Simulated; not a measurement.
# 5-layer In2S2 (AB) in a perpendicular field

Aim: how the 5-layer In2S2 (AB) screens a field along its normal, and what the field does to its bands. A positive field points along +c.

Calculated with an electronic-structure code; plane-wave DFT, PBE-D3(BJ), built-in PAW.

Most raw output is cut from this account.

### 1. The starting structure

The cell holds 20 atoms: 10 S and 10 In. Its edges and angles: a = 3.900 Å, b = 3.900 Å, c = 105.163 Å, α = 90.0°, β = 90.0°, γ = 120.0°. Regions: layer 1: In2S2, 4 atoms (2 S and 2 In); layer 2: In2S2, 4 atoms (2 S and 2 In); layer 3: In2S2, 4 atoms (2 S and 2 In); layer 4: In2S2, 4 atoms (2 S and 2 In); layer 5: In2S2, 4 atoms (2 S and 2 In). Vacuum lies along c.

### 2. Relaxation

The starting cell is a guess, so the in-plane lattice and the atoms are relaxed first, with the slab cut off from its images along the normal.

Contents of input.yaml:

```yaml
crystal:
  lattice:
    - [3.9, 0.0, 0.0]
    - [-1.95, 3.3774990748, 0.0]
    - [0.0, 0.0, 105.1627804878]
  atoms:
    - { symbol: S, position: [0.3333333333, 0.6666666667, 0.3237837555] }
    - { symbol: In, position: [0.0, 0.0, 0.334113247] }
    - { symbol: In, position: [0.0, 0.0, 0.3611189993] }
    - { symbol: S, position: [0.3333333333, 0.6666666667, 0.3714484908] }
    - { symbol: S, position: [0.6666666667, 0.3333333333, 0.3999756939] }
    - { symbol: In, position: [0.3333333333, 0.6666666667, 0.4103051854] }
    - { symbol: In, position: [0.3333333333, 0.6666666667, 0.4373109377] }
    - { symbol: S, position: [0.6666666667, 0.3333333333, 0.4476404292] }
    - { symbol: S, position: [0.3333333333, 0.6666666667, 0.4761676323] }
    - { symbol: In, position: [0.0, 0.0, 0.4864971239] }
    - { symbol: In, position: [0.0, 0.0, 0.5135028761] }
    - { symbol: S, position: [0.3333333333, 0.6666666667, 0.5238323677] }
    - { symbol: S, position: [0.6666666667, 0.3333333333, 0.5523595708] }
    - { symbol: In, position: [0.3333333333, 0.6666666667, 0.5626890623] }
    - { symbol: In, position: [0.3333333333, 0.6666666667, 0.5896948146] }
    - { symbol: S, position: [0.6666666667, 0.3333333333, 0.6000243061] }
    - { symbol: S, position: [0.3333333333, 0.6666666667, 0.6285515092] }
    - { symbol: In, position: [0.0, 0.0, 0.6388810007] }
    - { symbol: In, position: [0.0, 0.0, 0.665886753] }
    - { symbol: S, position: [0.3333333333, 0.6666666667, 0.6762162445] }
  periodic: [true, true, false]
kpoints:
  mp_grid: { grid: [12, 12, 1] }
hamiltonian:
  xc: pbe
  dispersion: d3bj
scf:
  occupations: { method: fermi_dirac, width: 0.05 }
  convergence: { dr2_threshold: 1.0e-09 }
relax:
  f_tol: 0.004
  max_steps: 90
  cell: {}
output:
  write_potential: true
  write_density: true
  volumetric_format: npy
```

On the command line:

```
$ dft run input.yaml --threads 4 --pin off --max-ram 16384MiB --backend cpu --events-out ev --progress --plain --runs-dir out
```

Elapsed: 36 min, on 4 threads of Arm Neoverse N1, shared host; peak memory 4.7 GiB.

Step by step:

```csv
step,energy less that of the first step (eV),largest force component (eV/Å),volume (Å³)
1,0.0000,0.7876,1385.23
2,-0.0599,0.9383,1355.46
3,-0.2772,0.0732,1373.54
4,-0.2820,0.0090,1370.24
5,-0.2826,0.0024,1372.25
6,-0.2828,0.0061,1372.70
7,-0.2830,0.0021,1371.98
8,-0.2830,0.0014,1371.57
9*,-0.2820,0.0013,1371.57
```

Relaxation steps marked * repeat the geometry before them on a plane-wave basis chosen anew for their cell, so energy and pressure can jump there.

The run keeps the 12 symmetry operations that it works with, so distortions that break them were not tested.

```csv
cell as run,before,after,change
a (Å),3.900,3.881,-0.5 %
b (Å),3.900,3.881,-0.5 %
```

The atoms that moved most (Å, along periodic axes as changes of fractional coordinates times the final cell, across vacuum about the mean position):

```csv
atom,dx,dy,dz,length
S1,0.000,0.000,-0.139,0.139
S20,0.000,0.000,0.139,0.139
S16,0.000,0.000,0.100,0.100
S5,0.000,0.000,-0.100,0.100
In18,0.000,0.000,0.078,0.078
In3,0.000,0.000,-0.078,0.078
S12,0.000,0.000,0.074,0.074
S9,0.000,0.000,-0.074,0.074
```

The relaxed structure:

```cif
data_structure
_symmetry_space_group_name_H-M 'P 1'
_symmetry_Int_Tables_number 1
_cell_length_a 3.8807
_cell_length_b 3.8807
_cell_length_c 105.1628
_cell_angle_alpha 90.000
_cell_angle_beta 90.000
_cell_angle_gamma 120.000
_cell_volume 1371.57
loop_
_atom_site_label
_atom_site_type_symbol
_atom_site_fract_x
_atom_site_fract_y
_atom_site_fract_z
_atom_site_occupancy
S1 S 0.33333 0.66667 0.32246 1
In2 In 0.00000 0.00000 0.33378 1
In3 In 0.00000 0.00000 0.36038 1
S4 S 0.33333 0.66667 0.37163 1
S5 S 0.66667 0.33333 0.39902 1
In6 In 0.33333 0.66667 0.41027 1
In7 In 0.33333 0.66667 0.43686 1
S8 S 0.66667 0.33333 0.44810 1
S9 S 0.33333 0.66667 0.47547 1
In10 In 0.00000 0.00000 0.48670 1
In11 In 0.00000 0.00000 0.51330 1
S12 S 0.33333 0.66667 0.52453 1
S13 S 0.66667 0.33333 0.55190 1
In14 In 0.33333 0.66667 0.56314 1
In15 In 0.33333 0.66667 0.58973 1
S16 S 0.66667 0.33333 0.60098 1
S17 S 0.33333 0.66667 0.62837 1
In18 In 0.00000 0.00000 0.63962 1
In19 In 0.00000 0.00000 0.66622 1
S20 S 0.33333 0.66667 0.67754 1
```

The lattice constant a goes from 3.900 to 3.881 Å.

### 3. Atoms held, field 0, start network

A sawtooth potential applies the field, turning back in the middle of the vacuum. With the dipole correction the typed value is the field outside the slab. The induced dipole is small, so the SCF threshold is tight.

The cell differs from the one that the last finished run ended in (c 105.163 → 55.341 Å).

Contents of input.yaml:

```yaml
crystal:
  lattice:
    - [3.8807206096, 0.0, 0.0]
    - [-1.9403603048, 3.3608026329, 0.0]
    - [0.0, 0.0, 55.3411166171]
  atoms:
    - { symbol: S, position: [0.3333333333, 0.6666666667, 0.1626277269] }
    - { symbol: In, position: [0.0, 0.0, 0.1841325807] }
    - { symbol: In, position: [0.0, 0.0, 0.2346879354] }
    - { symbol: S, position: [0.3333333333, 0.6666666667, 0.2560597052] }
    - { symbol: S, position: [0.6666666667, 0.3333333333, 0.3081147472] }
    - { symbol: In, position: [0.3333333333, 0.6666666667, 0.3294812182] }
    - { symbol: In, position: [0.3333333333, 0.6666666667, 0.3800121666] }
    - { symbol: S, position: [0.6666666667, 0.3333333333, 0.4013797046] }
    - { symbol: S, position: [0.3333333333, 0.6666666667, 0.4533774601] }
    - { symbol: In, position: [0.0, 0.0, 0.4747347018] }
    - { symbol: In, position: [0.0, 0.0, 0.5252652982] }
    - { symbol: S, position: [0.3333333333, 0.6666666667, 0.5466225399] }
    - { symbol: S, position: [0.6666666667, 0.3333333333, 0.5986202954] }
    - { symbol: In, position: [0.3333333333, 0.6666666667, 0.6199878334] }
    - { symbol: In, position: [0.3333333333, 0.6666666667, 0.6705187818] }
    - { symbol: S, position: [0.6666666667, 0.3333333333, 0.6918852528] }
    - { symbol: S, position: [0.3333333333, 0.6666666667, 0.7439402948] }
    - { symbol: In, position: [0.0, 0.0, 0.7653120646] }
    - { symbol: In, position: [0.0, 0.0, 0.8158674193] }
    - { symbol: S, position: [0.3333333333, 0.6666666667, 0.8373722731] }
kpoints:
  mp_grid: { grid: [12, 12, 1] }
  band_path:
    path: [[0, 0, 0], [0.5, 0, 0], [0.33333333, 0.33333333, 0], [0, 0, 0]]
    npoints: 16
hamiltonian:
  xc: pbe
  dispersion: d3bj
scf:
  occupations: { method: fermi_dirac, width: 0.02585 }
  convergence: { dr2_threshold: 1.0e-10 }
efield:
  axis: 3
  dipole_correction: true
  ramp_position: 0.97
  ramp_width: 0.06
  amplitude: 0
output:
  dos: { projected: true, e_range: [-6, 5] }
  write_potential: true
  write_density: true
  volumetric_format: npy
  elf: true
```

The job ended after 5.4 min (4 threads; peak memory 3.9 GiB).

Numbers from this step:

- gap on the k-mesh: 0.9543 eV
- dipole along the normal: 7.99e-7 e·Å
- gap along the path: 0.9511 eV
- smallest direct gap along the path: 0.9543 eV
- ionisation energy, upper face: 5.829 eV
- electron affinity, upper face: 4.878 eV
- gap, the smaller of path and mesh: 0.9511 eV

The electron's electrostatic potential energy less the Fermi level oscillates, so the rows of the table below give means over windows of 3.98 Å about each position, cut where the curve ends. Its maxima inside the range that stand out by 2 % of the span (Å: eV): 11.7: -2.25, 15.6: 1.21, 19.6: -2.24, 23.6: 1.19, 27.7: -2.27, 31.7: 1.19, 35.7: -2.24, 39.7: 1.21, 43.7: -2.25. Its minima: 9.7: -6.16, 13.4: -6.21, 17.9: -6.17, 21.5: -6.18, 25.8: -6.21, 29.5: -6.21, 33.8: -6.18, 37.5: -6.17, 41.9: -6.21, 45.6: -6.16.

Running mean over a fixed 2.5 Å (it still follows the layers) of the planar mean; the ramp of the sawtooth is left out. Electron's electrostatic potential energy less the Fermi level against z; means over each step:

```csv
z (Å),electron's electrostatic potential energy less the Fermi level (eV)
5.97,4.84
9.95,-3.34
13.93,-2.82
17.91,-3.36
21.89,-2.89
25.87,-3.31
29.85,-2.97
33.83,-3.23
37.81,-3.02
41.79,-3.16
45.77,-2.88
49.75,5.10
```

The density of states has structure finer than the step of the table below, so its rows give means over 0.25 eV, whole bins alone (the curve runs from -6 to 2.44 eV). Peaks (eV: height): -5.830: 22.0, -5.780: 29.5, -3.330: 21.9, -2.720: 26.4, -2.530: 29.9, -2.420: 30.4, -2.250: 21.6.

The density of states by energy, zero at the Fermi level of the run, which the smearing sets inside the gap; means over each step:

```csv
energy (eV),density of states (states/eV a cell)
-5.75,13.2
-5.50,5.16
-5.25,3.66
-5.00,3.11
-4.75,2.83
-4.50,3.88
-4.25,6.80
-4.00,15.2
-3.75,16.0
-3.50,11.7
-3.25,17.1
-3.00,21.9
-2.75,23.5
-2.50,26.3
-2.25,16.6
-2.00,10.4
-1.75,13.3
-1.50,8.35
-1.25,10.0
-1.00,4.52
-0.75,1.88
-0.50,0.712
-0.25,0
0.00,0
0.25,0
0.50,0.0329
0.75,0.220
1.00,0.505
1.25,2.98
1.50,8.31
1.75,18.8
2.00,19.6
2.25,14.8
```

Projected DOS per atom over height of the atomic layer and energy from the Fermi level. Layers: S In In S S In In S S In In S S In In S S In In S from below.

Ten even steps from '_' (0.00 states/eV) to '@' (2.40 states/eV), each cell a mean:
```
::----::::----::::----::::----::::----::
--====----====--::====::--====----====--
..::::....::::....::::....::::....::::..
________________________________________
________________________________________
________________________________________
________________________________________
________________________________________
________________________________________
::....::::....::::....::::....::::....::
::....::::....::::....::::....::::....::
--....----....----....----....----....--
**__..##%%....####....####....%%##..__**
@@::..####....####....####....####..::@@
**::..****....****....****....****..::**
--....----....--==....==--....----....--
--..::++==::::====::::====::::==++::..--
..____....__..::::....::::..__....____..
________________________________________
________________________________________
..____....____....____....____....____..
::::..::::....::::....::::....::::..::::
```
Columns: height of the atomic layer (Å) from 9 to 46.3 (not evenly spaced); rows upwards: energy from the Fermi level (eV) from -5.96 to 2.41.

The electronic bands at the labelled points (eV, zero at the Fermi level of the run, which the smearing sets inside the gap):

```csv
point,band 92,band 93,band 94,band 95,band 96,band 97,band 98,band 99
Γ,-1.47,-1.17,-0.80,-0.50,0.45,0.68,0.93,1.23
halfway,-1.18,-1.07,-0.97,-0.92,1.77,1.81,1.86,1.94
M,-1.92,-1.81,-1.80,-1.76,1.14,1.14,1.25,1.34
halfway,-1.84,-1.83,-1.81,-1.80,1.58,1.65,1.66,1.68
K,-1.98,-1.98,-1.83,-1.78,1.57,1.62,1.65,1.67
halfway,-1.18,-1.12,-1.08,-1.06,2.08,2.12,2.15,2.21
Γ,-1.47,-1.17,-0.80,-0.50,0.45,0.68,0.93,1.23
```

Electrostatic potential energy in the ca plane at fractional y = 0.667, with atoms of S and In within 0.2 Å of it. With pseudopotentials it is smooth inside the atoms' cores, unlike the true potential.

Values in eV, 6 rows by 16 columns, each cell a mean:
```
  9   9   9   9   9   9   8   6  -1   2   4  -2   4   8   7   4
  9   9   9   9   9   9   8   5   0   3   4   0   4   7   8   4
  9   9   9   9   9   9   6  -8   1   5   6   4  -8   2   8   3
  9   9   9   9   9   9   0 -28  -9   7   7   2 -27 -12   7  -2
  9   9   9   9   9   9   2 -26  -6   6   7   3 -25  -9   8   0
  9   9   9   9   9   9   7  -1   2   5   6   3  -1   5   8   4
```
Columns run along c (16.0 Å, from fractional 0.03 to 0.32 of the cell; values clipped at the 3rd and 97th percentile), rows up along a (3.9 Å). Atoms in or near the plane, at fractional coordinates: S at (0.16, 0.33), S at (0.26, 0.33).

ELF in the ca plane at fractional y = 0.667, with atoms of S and In within 0.2 Å of it. It is the smooth field of the valence electrons, not physical close to the nuclei.

Ten even steps from '0' (0.00) to '9' (0.93), each cell a mean:
```
00000000000000000012222222344322222210015677
00000000000000000000011222355322211000025777
00000000000000000012332222344322223320014676
00000000000000012467776422222222467774102454
00000000000000135799988741100124788998400122
00000000000000247999548852000025874599710012
00000000000000247998116852000026861189820012
00000000000000247999668852000025885699610012
00000000000000125789988631111124689998300122
00000000000000002456765322222222357763002455
```
Columns run along c (16.0 Å, from fractional 0.03 to 0.32 of the cell), rows up along a (3.9 Å). Atoms in or near the plane, at fractional coordinates: S at (0.16, 0.33), S at (0.26, 0.33).

Valence density in the ca plane at fractional y = 0.667, with atoms of S and In within 0.2 Å of it. It is the smooth field of the valence electrons, not physical close to the nuclei.

Ten even steps from '0' (0.0 e/Å³) to '9' (1.1 e/Å³), each cell a mean:
```
00000000000000000000011221100112211000000122
00000000000000000000001221100112210000001122
00000000000000000000111111000011111100000122
00000000000000000001232210000001223210000112
00000000000000000025775310000001368752000012
00000000000000000149888410000001488894100014
00000000000000000159448510000002583495100015
00000000000000000149888410000001488884100013
00000000000000000024675210000001357642000012
00000000000000000001222211000011222210000112
```
Columns run along c (16.0 Å, from fractional 0.03 to 0.32 of the cell), rows up along a (3.9 Å). Atoms in or near the plane, at fractional coordinates: S at (0.16, 0.33), S at (0.26, 0.33).

The gap is 0.95 eV, with the valence edge 5.83 eV and the conduction edge 4.88 eV under the upper vacuum level.

### 4. Atoms held, field 0.1 V/Å

input.yaml: that of step 3 with these lines changed.

```diff
@@ -42,5 +42,4 @@
   ramp_width: 0.06
-  amplitude: 0
+  amplitude: 0.1
 output:
-  dos: { projected: true, e_range: [-6, 5] }
   write_potential: true
@@ -48,2 +47 @@
   volumetric_format: npy
-  elf: true
```

Run time: 5.7 min. Hardware: 4 threads; peak memory 3.4 GiB; 22 min of CPU time.

The dipole is 0.248 e·Å, and the gap 0.833 eV.

### 5. Single point, field -0.1 V/Å

input.yaml: that of step 4 with these lines changed.

```diff
@@ -42,3 +42,3 @@
   ramp_width: 0.06
-  amplitude: 0.1
+  amplitude: -0.1
 output:
```

It took 5.5 min on 4 threads; peak memory 3.4 GiB; 22 min of CPU time.

The dipole is -0.248 e·Å, and the gap 0.833 eV.

### 6. Single point, field 0.2 V/Å

input.yaml: that of step 5 with these lines changed.

```diff
@@ -42,3 +42,3 @@
   ramp_width: 0.06
-  amplitude: -0.1
+  amplitude: 0.2
 output:
```

Run time: 6 min. Hardware: 4 threads; peak memory 3.4 GiB.

The dipole is 0.497 e·Å, and the gap 0.569 eV.

### 7. Single point, field 0.3 V/Å

input.yaml: that of step 6 with these lines changed.

```diff
@@ -42,3 +42,3 @@
   ramp_width: 0.06
-  amplitude: 0.2
+  amplitude: 0.3
 output:
```

Wall time 6.2 min (4 threads); peak memory 3.4 GiB.

The dipole is 0.748 e·Å, and the gap 0.272 eV.

### 8. Response, atoms held

This step: plane-wave DFT, PBE-D3(BJ), built-in PAW; response to a field along the normal, atoms held.

The dipoles give the slope, and the difference of two potentials shows where the field is screened.

This step gave:

```
equivalent conductor thickness p/(ε₀AE) : 34.42 Å
distance between the outer atoms        : 37.34 Å
```

Dipole of the cell against applied field:

```csv
applied field (V/Å),dipole of the cell (e·Å)
-0.100,-0.248
0.000,8.0e-7
0.100,0.248
0.200,0.497
0.300,0.748
```

Local field over the applied field, running mean. From the potentials at -0.1 and 0.1 V/Å; running mean over 2.8 Å. The local field over applied field by z:

```csv
z (Å),local field over applied field
6,0.968
8,0.512
10,0.0864
12,0.0864
14,0.141
16,0.273
18,0.0794
20,0.0814
22,0.132
24,0.268
26,0.0798
28,0.0810
30,0.129
32,0.269
34,0.0816
36,0.0837
38,0.127
40,0.278
42,0.0875
44,0.0921
46,0.150
48,0.720
50,0.992
```

The induced electron density oscillates, so the rows of the table below give means over windows of 2 Å about each position, cut where the curve ends. Its first 14 maxima inside the range that stand out by 2 % of the span (Å: e/Å³ per V/Å): 8.1: 0.00357, 11.1: 8.7e-4, 13.0: 9.7e-4, 16.2: 0.00223, 19.2: 8.0e-4, 21.1: 8.5e-4, 24.4: 0.00219, 27.2: 7.9e-4, 28.9: 8.9e-4, 32.3: 0.00219, 35.3: 8.0e-4, 37.0: 9.6e-4, 40.4: 0.00224, 43.2: 8.3e-4. Its first 14 minima: 10.2: -0.00108, 12.0: -7.8e-4, 14.9: -0.00224, 18.3: -9.6e-4, 20.1: -8.0e-4, 23.0: -0.00219, 26.3: -9.2e-4, 28.2: -7.9e-4, 31.0: -0.00219, 34.4: -9.5e-4, 36.2: -8.0e-4, 39.1: -0.00223, 42.5: -9.3e-4, 44.3: -8.7e-4.

Electrons, planar mean, per unit field. Induced electron density against z; means over each step:

z (Å), induced electron density (e/Å³ per V/Å) and a bar from the least value:
```
        6    0.00023 ###############
        8    0.00224 ##############################
       10   -0.00002 #############
       12    0.00012 ##############
       14   -0.00069 ########
       16    0.00062 ##################
       18   -0.00004 #############
       20    0.00010 ##############
       22   -0.00063 #########
       24    0.00054 ##################
       26   -0.00003 #############
       28    0.00010 ##############
       30   -0.00057 #########
       32    0.00049 #################
       34   -0.00002 #############
       36    0.00008 ##############
       38   -0.00052 ##########
       40    0.00044 #################
       42   -0.00002 #############
       44    0.00006 ##############
       46   -0.00060 #########
       48   -0.00184 
       50   -0.00008 #############
```

The smaller of the gaps on the path and on the k-mesh, counted as 0 under 0.03 eV. Table of gap by applied field:

```csv
applied field (V/Å),gap (eV)
-0.100,0.833
0.000,0.951
0.100,0.833
0.200,0.569
0.300,0.272
```

By hand: between -0.1 and 0.1 V/Å the dipole changes by 0.4962 e·Å, a slope of 2.481 e·Å²/V. A perfect conductor of thickness t has p = ε₀AEt, so t = 180.95 × 2.481 / 13.042 = 34.42 Å (e/ε₀ = 180.95 V·Å, A in Å²).

The induced dipole is that of a conductor 34.42 Å thick.

### 9. What came out

- gap without field: 0.951 eV
- ionisation energy, upper face: 5.83 eV
- electron affinity, upper face: 4.88 eV
- equivalent conductor thickness, atoms held: 34.4 Å

**Reading.** The induced dipole equals that of a perfect conductor 34.42 Å thick, while the outer atoms lie 37.34 Å apart; an out-of-plane ε follows only once a thickness t is chosen, by 1 − 1/ε = 34.42 Å / t. The gap goes from 0.95 eV to 0.27 eV at 0.3 V/Å. With the field reversed the gap is 0.83 eV at -0.1 V/Å. Semilocal functionals give gaps that are too small, and excitons are not included. Spin-orbit coupling is left out, which matters for the bands of elements this heavy.

[Logs are printed without paths, hosts, clocks, repeated set-up lines and the standing remarks that a program may print on its own settings, such as how far it seeks lower states.]

[Hosts, paths, dates, database ids (printed as entryN), source tags and the programs' standing remarks are cut or masked in the printed files.]

[Maps of the electrostatic potential energy from the program leave out the sawtooth potential of an applied field or a dipole correction, so their vacuum need not be flat; planar profiles and work functions include it.]

[The density of states shown here was stored with 400 of the rows of the run's finer table, so its peaks can read low, often by over a quarter, or be missed, and its means over a window can be off by a tenth or more.]
